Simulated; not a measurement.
**Metal on semiconductor: SiC/NbC**

Wanted: barrier heights, local density of states and T(E) for SiC/NbC. The semiconductor is SiC zinc blende(111), undoped, with its far face capped by hydrogen, and the metal is NbC rock salt(111), in direct contact. After relaxation the nearest pair at the metal is Nb–Si at 3.01 Å, at a slant. The common net has a side of 3.097 Å, which strains the semiconductor by +0.0 % and the metal by -2.7 %, against typed lattice constants near PBE's. The first steps treat the bulk crystals alone.

Main program and level: unnamed code; PBE DFT, plane waves, PAW files, in the first sound run; inputs show where later runs differ.

This is a report of a sequence of runs, with most program output left out.

### Step 1. The structure

The structure is cubic, space group F-43m (No. 216). The conventional cell has a = 4.380 Å, b = 4.380 Å, c = 4.380 Å, α = 90.00°, β = 90.00°, γ = 90.00°. Nearest to Si lie 4 C at 1.90 Å. Nearest to C lie 4 Si at 1.90 Å. Farther neighbours are not listed.

### Step 2. Layer spacing of the electrode, electrode SiC zinc blende(111)

The electrode is held to the junction's net and relaxed along the normal; its spacing is used for the ideal lead layers.

File input.yaml:

```yaml
crystal:
  lattice:
    - [3.097, 0.0, 0.0]
    - [-1.5485, 2.6820806755, 0.0]
    - [0.0, 0.0, 7.5866014998]
  atoms:
    - { symbol: Si, position: [0.0, 0.0, 0.0] }
    - { symbol: C, position: [0.0, 0.0, 0.25] }
    - { symbol: Si, position: [0.3333333333, 0.6666666667, 0.3333333333] }
    - { symbol: C, position: [0.3333333333, 0.6666666667, 0.5833333333] }
    - { symbol: Si, position: [0.6666666667, 0.3333333333, 0.6666666667] }
    - { symbol: C, position: [0.6666666667, 0.3333333333, 0.9166666667] }
kpoints:
  mp_grid: { grid: [12, 12, 4] }
scf:
  occupations: { method: fermi_dirac, width: 0.1 }
  max_iter: 150
hamiltonian:
  xc: pbe
relax:
  f_tol: 0.01
  max_steps: 40
  cell: { fix: [a, b, angles] }
```

Launch:

```
$ dft run input.yaml --threads 4 --pin off --max-ram 10240MiB --backend cpu --events-out ev --progress --plain --runs-dir out
```

Run time: 7.1 s. Hardware: 4 threads of Arm Neoverse V1, shared host; peak memory 0.43 GiB.

Little changed from the start: no atom moved by 0.005 Å and no cell edge by 0.1 %.

This step gave:

| Item | Value |
| --- | --- |
| free energy | -2661.4807 eV |
| Fermi energy | 10.07 eV |
| pressure | -0.01165 GPa |

### Step 3. Layer spacing of the electrode, electrode NbC rock salt(111)

System of this step: NbC. Symmetry: R-3m, No. 166, trigonal system. Conventional cell: a = 3.097 Å, b = 3.097 Å, c = 7.940 Å, α = 90.00°, β = 90.00°, γ = 120.00°. Nearest to Nb lie 6 C at 2.22 Å. C has 6 Nb at 2.22 Å nearest. Farther neighbours are not listed.

input.yaml, the sections that differ from step 2:

```yaml
crystal:
  lattice:
    - [3.097, 0.0, 0.0]
    - [-1.5485, 2.6820806755, 0.0]
    - [0.0, 0.0, 7.9399398645]
  atoms:
    - { symbol: Nb, position: [0.0, 0.0, 0.0] }
    - { symbol: C, position: [0.3333333333, 0.6666666667, 0.1666666667] }
    - { symbol: Nb, position: [0.6666666667, 0.3333333333, 0.3333333333] }
    - { symbol: C, position: [0.0, 0.0, 0.5] }
    - { symbol: Nb, position: [0.3333333333, 0.6666666667, 0.6666666667] }
    - { symbol: C, position: [0.6666666667, 0.3333333333, 0.8333333333] }
# kpoints, scf, hamiltonian, relax: as in step 2
```

Run time: 7.1 s. Hardware: 4 threads; peak memory 0.44 GiB; 27 s of CPU time.

Relaxation path:

| step | energy less that of the first step (eV) | largest force component (eV/Å) | pressure (GPa) | volume (Å³) |
| --- | --- | --- | --- | --- |
| 1 | 0.0000 | 0.0000 | 8.31 | 65.95 |
| 2 | -0.0017 | 0.0000 | 11.38 | 65.36 |
| 3 | -0.0033 | 0.0000 | 9.94 | 65.63 |
| 4* | -0.0029 | 0.0000 | 9.93 | 65.63 |

Relaxation steps marked * repeat the geometry before them on a plane-wave basis chosen anew for their cell, so energy and pressure can jump there.

Forces are held to the 36 operations that the run works with; a distortion that breaks them can't arise in this run.

```csv
"conventional cell, symmetrised",before,after,change
a (Å),3.097,3.097,-0.0 %
b (Å),3.097,3.097,-0.0 %
c (Å),7.940,7.901,-0.5 %
volume (Å³/atom),10.99,10.94,-0.5 %
```

Final coordinates:

```xyz
6
Lattice="3.0970 0.0000 0.0000 -1.5485 2.6821 0.0000 0.0000 0.0000 7.9014" Properties=species:S:1:pos:R:3 pbc="T T T"
Nb    0.0000    0.0000    0.0000
C     0.0000    1.7881    1.3169
Nb    1.5485    0.8940    2.6338
C     0.0000    0.0000    3.9507
Nb    0.0000    1.7881    5.2676
C     1.5485    0.8940    6.5845
```

Numbers from this step:

```yaml
free_energy: -14412.8378 eV
fermi_energy: 19.23 eV
pressure: 9.934 GPa
```

### Step 4. Relaxation

System of this step: SiC/NbC. The cell holds 18 atoms: 8 C, 6 Si, 3 Nb and 1 H. Its edges and angles: a = 3.097 Å, b = 3.097 Å, c = 36.748 Å, α = 90.0°, β = 90.0°, γ = 120.0°. Vacuum lies along c.

The bonds at the contact set its dipole, and with it the barrier heights, so the interface is relaxed first in a short slab. The dipole correction removes the field between the unlike outer faces.

File input.yaml:

```yaml
crystal:
  lattice:
    - [3.097, 0.0, 0.0]
    - [-1.5485, 2.6820806755, 0.0]
    - [0.0, 0.0, 36.7479260249]
  atoms:
    - { symbol: C, position: [0.0, 0.0, 0.2176993606] }
    - { symbol: Si, position: [0.33333333, 0.66666667, 0.2349035095] }
    - { symbol: C, position: [0.33333333, 0.66666667, 0.2865159563] }
    - { symbol: Si, position: [0.66666667, 0.33333333, 0.3037201052] }
    - { symbol: C, position: [0.66666667, 0.33333333, 0.3553325519] }
    - { symbol: Si, position: [0.0, 0.0, 0.3725367009] }
    - { symbol: C, position: [0.0, 0.0, 0.4247845474] }
    - { symbol: Si, position: [0.33333333, 0.66666667, 0.4419886963] }
    - { symbol: C, position: [0.33333333, 0.66666667, 0.4936011431] }
    - { symbol: Si, position: [0.66666667, 0.33333333, 0.510805292] }
    - { symbol: C, position: [0.66666667, 0.33333333, 0.5624177387] }
    - { symbol: Si, position: [0.0, 0.0, 0.5796218876] }
    - { symbol: Nb, position: [0.33333333, 0.66666667, 0.63825732] }
    - { symbol: C, position: [0.66666667, 0.33333333, 0.6742681499] }
    - { symbol: Nb, position: [0.0, 0.0, 0.7102789797] }
    - { symbol: C, position: [0.33333333, 0.66666667, 0.7462898095] }
    - { symbol: Nb, position: [0.66666667, 0.33333333, 0.7823006394] }
    - { symbol: H, position: [0.0, 0.0, 0.1877656985] }
kpoints:
  mp_grid: { grid: [8, 8, 1] }
scf:
  occupations: { method: fermi_dirac, width: 0.1 }
  max_iter: 150
hamiltonian:
  xc: pbe
efield:
  axis: 3
  dipole_correction: true
relax:
  f_tol: 0.04
  max_steps: 60
output:
  forces: true
```

Elapsed: 31 s, on 4 threads; peak memory 0.79 GiB; 2 min of CPU time.

Relaxation path:

```
step  energy less that of the first step (eV)  largest force component (eV/Å)
   1                                   0.0000                          2.3764
   2                                  -0.3355                          0.7087
   3                                  -0.3876                          0.2495
   4                                  -0.3914                          0.1213
   5                                  -0.3922                          0.0079
   6                                  -0.3922                          0.0080
```

The run keeps the 6 symmetry operations that it works with, so distortions that break them were not tested.

The atoms that moved most (Å):

```
atom     dx     dy      dz  length
Nb13  0.000  0.000   0.247   0.247
 C16  0.000  0.000   0.184   0.184
Nb15  0.000  0.000   0.153   0.153
 C14  0.000  0.000   0.136   0.136
Si10  0.000  0.000  -0.081   0.081
 Si8  0.000  0.000  -0.080   0.080
  C7  0.000  0.000  -0.080   0.080
  C9  0.000  0.000  -0.080   0.080
```

This step gave:

```
free energy  : -19498.3099 eV
Fermi energy : 6.566 eV
```

The largest force component on a free atom ends at 0.0080 eV/Å. At one or more of this run's solves the program warned of density in the dipole ramp over its bound, where dipole, forces and levels can be off.

### Step 5. T(E) from the semiconductor into the metal, atomic planes in the barrier 6, gap between the electrodes 10.07 Å

This step: PBE DFT, plane waves, PAW files; ballistic transmission by layer matching between semi-infinite leads.

System of this step: SiC/NbC. The cell holds 34 atoms: 16 C, 10 Si, 7 Nb and 1 H. Cell: a = 3.097 Å, b = 3.097 Å, c = 56.694 Å, α = 90.0°, β = 90.0°, γ = 120.0°. Regions: left electrode, 14 atoms (7 C and 7 Si); barrier, 6 atoms (3 C and 3 Si); right electrode, 13 atoms (7 Nb and 6 C). Vacuum lies along c.

The semiconductor is one lead and the metal the other. The lead's open channels mark its band edges against the Fermi level.

File input.yaml:

```yaml
crystal:
  lattice:
    - [3.097, 0.0, 0.0]
    - [-1.5485, 2.6820806755, 0.0]
    - [0.0, 0.0, 56.6936776116]
  atoms:
    - { symbol: C, position: [0.66666667, 0.33333333, 0.1428730741] }
    - { symbol: Si, position: [0.0, 0.0, 0.1540226301] }
    - { symbol: C, position: [0.0, 0.0, 0.1874754449] }
    - { symbol: Si, position: [0.33333333, 0.66666667, 0.1986250009] }
    - { symbol: C, position: [0.33333333, 0.66666667, 0.2320778157] }
    - { symbol: Si, position: [0.66666667, 0.33333333, 0.2432273717] }
    - { symbol: C, position: [0.66666667, 0.33333333, 0.2766801865] }
    - { symbol: Si, position: [0.0, 0.0, 0.2878297425] }
[... 22 atom lines left out ...]
    - { symbol: Nb, position: [0.66666667, 0.33333333, 0.8300729551] }
    - { symbol: C, position: [0.0, 0.0, 0.8533011986] }
    - { symbol: Nb, position: [0.33333333, 0.66666667, 0.8765294422] }
    - { symbol: H, position: [0.66666667, 0.33333333, 0.1234705578] }
kpoints:
  mp_grid: { grid: [12, 12, 1] }
scf:
  occupations: { method: fermi_dirac, width: 0.1 }
  max_iter: 150
hamiltonian:
  xc: pbe
efield:
  axis: 3
  dipole_correction: true
output:
  transmission:
    kmesh: [18, 18]
    e_range: [-2.5, 2.5]
    de: 0.05
    leads: [[5, 7], [26, 28]]
  dos: { projected: true, e_range: [-6, 5], de: 0.05 }
  write_potential: true
  write_density: true
  volumetric_format: npy
  elf: true
```

The job ended after 3.6 min (4 threads; peak memory 2.3 GiB; 14 min of CPU time).

This step gave:

```
free energy                                         : -42264.0551 eV
Fermi energy                                        : 9.666 eV
level to which the leads are filled                 : 0 eV from the Fermi level
transmission at the Fermi level (a spin, zone mean) : 0
channels of the lower lead                          : 0
channels of the upper lead                          : 1.130
potential step in the lower lead                    : 1 meV
potential step in the upper lead                    : 73.9 meV
```

One spin. The transmission, zone mean by energy, zero at the Fermi level:

| energy (eV) | transmission, zone mean |
| --- | --- |
| -2.50 | 0.0754 |
| -2.35 | 0.0590 |
| -2.15 | 0.0422 |
| -2.00 | 0.0233 |
| -1.80 | 0.0379 |
| -1.65 | 0.0570 |
| -1.45 | 0.103 |
| -1.30 | 0.141 |
| -1.25 | 0.160 |
| -1.10 | 0.133 |
| -0.95 | 0.0211 |
| -0.80 | 0 |
| -0.60 | 0 |
| -0.45 | 0 |
| -0.25 | 0 |
| -0.10 | 0 |
| 0.00 | 0 |
| 0.10 | 0 |
| 0.25 | 0 |
| 0.45 | 0 |
| 0.60 | 2.9e-4 |
| 0.80 | 0.00238 |
| 0.95 | 0.00445 |
| 1.10 | 0.00771 |
| 1.30 | 0.0107 |
| 1.45 | 0.0116 |
| 1.65 | 0.0261 |
| 1.75 | 0.0531 |
| 1.80 | 0.0361 |
| 2.00 | 0.0941 |
| 2.15 | 0.0953 |
| 2.30 | 0.130 |
| 2.35 | 0.124 |
| 2.50 | 0.125 |

One spin. Table of open channels, zone mean by energy, zero at the Fermi level:

| energy (eV) | lower lead | upper lead |
| --- | --- | --- |
| -2.50 | 1.58 | 0.667 |
| -2.35 | 1.56 | 0.537 |
| -2.25 | 1.39 | 0.444 |
| -2.10 | 1.35 | 0.426 |
| -1.95 | 1.24 | 0.315 |
| -1.80 | 0.972 | 0.370 |
| -1.70 | 0.898 | 0.312 |
| -1.55 | 0.676 | 0.404 |
| -1.40 | 0.583 | 0.543 |
| -1.30 | 0.472 | 0.599 |
| -1.15 | 0.306 | 0.657 |
| -1.00 | 0.213 | 0.787 |
| -0.90 | 0.157 | 0.861 |
| -0.75 | 0 | 0.917 |
| -0.60 | 0 | 0.892 |
| -0.45 | 0 | 1.08 |
| -0.35 | 0 | 1.08 |
| -0.20 | 0 | 1.12 |
| -0.05 | 0 | 1.09 |
| 0.00 | 0 | 1.13 |
| 0.05 | 0 | 1.17 |
| 0.20 | 0 | 1.31 |
| 0.35 | 0 | 1.37 |
| 0.45 | 0 | 1.40 |
| 0.60 | 0.00926 | 1.40 |
| 0.75 | 0.0278 | 1.43 |
| 0.90 | 0.0648 | 1.56 |
| 1.00 | 0.0648 | 1.73 |
| 1.15 | 0.120 | 1.69 |
| 1.30 | 0.139 | 1.69 |
| 1.40 | 0.176 | 1.60 |
| 1.55 | 0.213 | 1.75 |
| 1.70 | 0.306 | 1.78 |
| 1.80 | 0.306 | 1.91 |
| 1.95 | 0.343 | 2.15 |
| 2.10 | 0.361 | 2.04 |
| 2.25 | 0.472 | 1.72 |
| 2.35 | 0.472 | 1.65 |
| 2.50 | 0.528 | 1.51 |

Projected DOS an atom over height of the atomic layer and energy from the Fermi level. Layers: H C Si C Si C Si C Si C Si C Si C Si C Si C Si C Si Nb C Nb C Nb C Nb C Nb C Nb C Nb; projections on atoms miss part of the total, and the computed bands can run out at the top of the range; a column is the mean of 3 neighbouring layers, the last of those left over.

Ten even steps from '_' (0.00 states/eV) to '@' (2.06 states/eV), each cell a mean:
```
..............::......::
..............::......::
____..........--..::::::
______________--==##==**
______________==::----++
______________==--++--##
______________==::==--@@
______________--..--::++
______________::::::..==
______________--..::..==
______________::....__@@
______________........##
__..__..__....::____..++
..::..::..::..........::
..--::::::::::..________
..--::::::::............
..--::::::--::......::::
..--::::::--::----::====
..::..::..::..**######--
......::......++++**++::
..............::::::::..
..............::::::::..
```
Columns: height of the atomic layer (Å) from 7.94 to 49.7 (not evenly spaced); rows upwards: energy from the Fermi level (eV) from -6 to 5.

ELF in the ca plane at fractional y = 0.333, with atoms of C and Si and Nb and H within 0.2 Å of it. It is the smooth field of the valence electrons, not physical close to the nuclei.

Ten even steps from '0' (0.00 × 1e-1) to '9' (9.95 × 1e-1), each cell a mean:
```
00000000000000013677668874112454212577535677
00000000000000037999964674000111001332138864
00000000000000148999950363000000001222348840
00000000000000037999865774000111001343237865
00000000000000002566568874113554212577534567
00000000000000000001136653346887423567631245
00000000000000000000023432457898434566520023
00000000000000000011246763246787423577631246
```
Columns run along c (16.0 Å, from fractional 0.00 to 0.28 of the cell), rows up along a (3.1 Å). Atoms in or near the plane, at fractional coordinates: C at (0.14, 0.67), Si at (0.24, 0.67), C at (0.28, 0.67), H at (0.12, 0.67).

Valence density in the ca plane at fractional y = 0.333, with atoms of C and Si and Nb and H within 0.2 Å of it. It is the smooth field of the valence electrons, not physical close to the nuclei.

Values in e/Å³, 5 rows by 16 columns, each cell a mean:
```
0.0 0.0 0.0 0.0 0.0 0.0 0.1 0.6 1.0 0.2 0.2 0.2 0.2 0.4 0.4 0.9
0.0 0.0 0.0 0.0 0.0 0.0 0.3 1.6 1.5 0.2 0.1 0.1 0.1 0.2 0.5 1.6
0.0 0.0 0.0 0.0 0.0 0.0 0.1 0.6 1.0 0.2 0.2 0.2 0.2 0.4 0.4 0.9
0.0 0.0 0.0 0.0 0.0 0.0 0.0 0.1 0.4 0.2 0.5 0.5 0.2 0.5 0.2 0.3
0.0 0.0 0.0 0.0 0.0 0.0 0.0 0.1 0.4 0.2 0.5 0.5 0.2 0.5 0.2 0.3
```
Columns run along c (16.0 Å, from fractional 0.00 to 0.28 of the cell), rows up along a (3.1 Å). Atoms in or near the plane, at fractional coordinates: C at (0.14, 0.67), Si at (0.24, 0.67), C at (0.28, 0.67), H at (0.12, 0.67).

Electrostatic potential energy in the ca plane at fractional y = 0.333, with atoms of C and Si and Nb and H within 0.2 Å of it. With pseudopotentials it is smooth inside the atoms' cores, unlike the true potential.

Ten even steps from '0' (-44 eV) to '9' (14 eV), each cell a mean:
```
99999999999999999999987889999998999975568987
99999999999999999986741379999999999840026731
99999999999999999961410169999999999730006610
99999999999999999987751489999999999851027841
99999999999999999999998889999988999986578988
99999999999999999999998878999887899988899998
99999999999999999999998777899877899999999998
99999999999999999999998888999888899998889998
```
Columns run along c (16.0 Å, from fractional 0.00 to 0.28 of the cell; values clipped at the 3rd and 97th percentile), rows up along a (3.1 Å). Atoms in or near the plane, at fractional coordinates: C at (0.14, 0.67), Si at (0.24, 0.67), C at (0.28, 0.67), H at (0.12, 0.67).

The semiconductor's channels close between -0.80 and +0.60 eV. In the worse lead the potential repeats within 74 meV, which the program flags as too much for a lead, so the metal lead, which has this step, is on the short side. At one or more of this run's solves the program warned of density in the dipole ramp over its bound, where dipole, forces and levels can be off.

(Continued in part 2 of 2.)

[Logs are printed without paths, hosts, clocks, repeated set-up lines and the standing remarks that a program may print on its own settings, such as how far it seeks lower states.]

[Hosts, paths, dates, database ids (printed as entryN), source tags and the programs' standing remarks are cut or masked in the printed files.]
